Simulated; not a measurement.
## SiPbS3 (model cell, started as cubic perovskite with Si in the octahedra), mode at Γ of 300.0i cm⁻¹, pattern of space group no. 100: energy from the parent against largest atomic shift, fitted and tested on a withheld row

System: SiPbS3 (model cell, started as cubic perovskite with Si in the octahedra), mode at Γ of 300.0i cm⁻¹, pattern of space group no. 100, 2 Pb, 2 Si and 6 S in the cell. Cell as run: a = 6.170, b = 6.170, c = 5.022 Å, angles 90.0, 90.0, 90.0°, 10 atoms. From the study “SiPbS3 in P4/mbm, a phase reached by a soft mode: following an unstable mode”.

Method: DFT PBEsol, scalar-relativistic, plane waves, PAW; PAW set soft_1. Settings shared by all rows: cutoff 420 eV. Each path keeps the symmetry of its pattern, so a lower phase may lie along a pattern not tried. Spin-orbit coupling is left out, which can matter for the heavy elements here. The starting cell was built on a prototype and not taken from a measurement, so the phase need not exist.

Computed values, one withheld:

```
largest atomic shift (Å)  energy from the parent (meV/atom)
                       0                                0.0
                    0.04                               -2.0
                    0.08                                  ?
                    0.14                              -21.4
                    0.22                              -40.7
                    0.32                              -40.2
                    0.45                               89.4
```

Q: Fit the rows given and predict the energy from the parent at largest atomic shift = 0.08 Å.

**Law.** Measured from the parent, where it is zero, the energy is expanded in even powers of the amplitude, as for a mode whose two signs are alike. In symbols, E = c2 u² + c4 u⁴ + c6 u⁶, with energy from the parent in meV/atom.

**Fit.** Least squares on 5 rows gives c2 = -1248.15, c4 = 8372.47 and c6 = -141.482.

```
largest atomic shift (Å)  computed     fit  computed − fit
                    0.04      -2.0   -1.98           -0.02
                    0.14     -21.4  -21.25           -0.15
                    0.22     -40.7  -40.81            0.11
                    0.32     -40.2  -40.17           -0.03
                    0.45      89.4   89.40            0.00
```

The quadratic term is negative, so the parent is unstable along this mode; the fit's minimum lies at u = 0.273 Å, 46.6 meV/atom down.

**Prediction.** At largest atomic shift = 0.08 Å the law predicts -7.65 meV/atom. The computed value is -7.7 meV/atom, within one unit of its last digit of the prediction. The row lies between fitted rows, so this is an interpolation. The miss is of the size of the rounding of the printed values.

Wall times in the study that this comes from, which may hold more runs than are used here (PBEsol, SiPbS3, cutoff 420 eV), all on 8 threads of Arm Neoverse V2, shared host:

| run | atoms | k-mesh | q-mesh | runs | wall time |
| --- | --- | --- | --- | --- | --- |
| SCF | 5 | 4×4×4 | – | 1 | 0.46 s |
| cell relaxation | 5 | 4×4×4 | – | 1 | 1.7 s |
| cell relaxation | 5 | 8×8×8 | – | 2 | 2.3 to 3 s each |
| DFPT phonons | 5 | 8×8×8 | – | 1 | 17 s |
| DFPT phonons | 5 | 8×8×8 | 4×4×4 | 1 | 6.2 min |
| SCF | 10 | 8×6×6 | – | 8 | 3.3 to 3.5 s each |
| cell relaxation | 10 | 8×6×6 | – | 1 | 35 s |
| cell relaxation | 10 | 6×6×6 | – | 1 | 10 s |
| DFPT phonons | 10 | 6×6×6 | – | 1 | 2.8 min |
| SCF | 20 | 6×6×6 | – | 8 | 8.6 to 12 s each |
| cell relaxation | 20 | 6×6×6 | – | 1 | 98 s |
| SCF | 10 | 6×6×6 | – | 7 | 2.5 to 4.2 s each |

[Logs are printed without paths, hosts, clocks, repeated set-up lines and the standing remarks that a program may print on its own settings, such as how far it seeks lower states.]

[Hosts, paths, dates, database ids (printed as entryN), source tags and the programs' standing remarks are cut or masked in the printed files.]
